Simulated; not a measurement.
Computed results, one entry a study.

### Relaxing random alloy of the zinc-blende GaP-InP line, x = 0.75 (64 atoms)

The cell holds 64 atoms: 8 Ga, 32 P and 24 In. Cell: a = 11.705 Å, b = 11.692 Å, c = 11.687 Å, α = 90.0°, β = 90.0°, γ = 90.0°. It derives from GaP (zinc-blende GaP-InP) and InP, repeated 2×2×2. zinc-blende GaP-InP: 64 atoms, 24 of 32 Ga sites given to In at random, cell and internal coordinates interpolated linearly between the end members (Vegard's rule), displaced by a Gaussian of 0.02 Å. Lattice constants are starting values near those of PBE; then relaxed.

| Quantity | Value |
| --- | --- |
| method | Kohn-Sham DFT, PBE, PAW (set soft_2), plane waves (and 3 further levels or steps) |
| program | unnamed code |
| settings of one run | cutoff 420 eV, 1×1×1 k-mesh, Fermi-Dirac occupations, smearing width 0.025 eV, threads 4, repeats 1×1×1, PAW set soft 2 |
| cost | 7 runs, 15 min in all on 4 threads of Arm Neoverse V2, shared host (the runs of this entry) |
| notes | One k-point samples the zone, so gaps and level spacings can miss the band edges. Between filled and empty levels lie 0.596 eV (at Γ alone); a semilocal functional tends to put such gaps too low. The host structure and its lattice constant were typed by rule, without a check against the phase diagram. Only the Γ point is sampled in the main run, in a cell whose shortest periodic width is 12 Å. |
| energy change in the relaxation | -41.03 meV/atom |
| r.m.s. displacement | 0.11 Å |
| largest displacement | 0.202 Å |
| free energy per atom | -2950.1219 eV/atom |
| density | 4.469 g/cm³ |
| pressure | -0.0009661 GPa |
| r.m.s. force component | 0.00212 eV/Å |
| spacing of highest filled and lowest empty level | 0.5958 eV |
| wall time of the 7 DFT runs | 15 min |

Relaxation lowers the energy by 41.0 meV/atom and moves atoms by 0.11 Å r.m.s.; the r.m.s. force component goes from 0.47 to 0.0021 eV/Å. Displacements are taken in the final cell, so they leave out its strain. By the final cutoffs no bond was broken or made. The cell shrank by 0.0 % in volume.

[Hosts, paths, dates, database ids (printed as entryN), source tags and the programs' standing remarks are cut or masked in the printed files.]
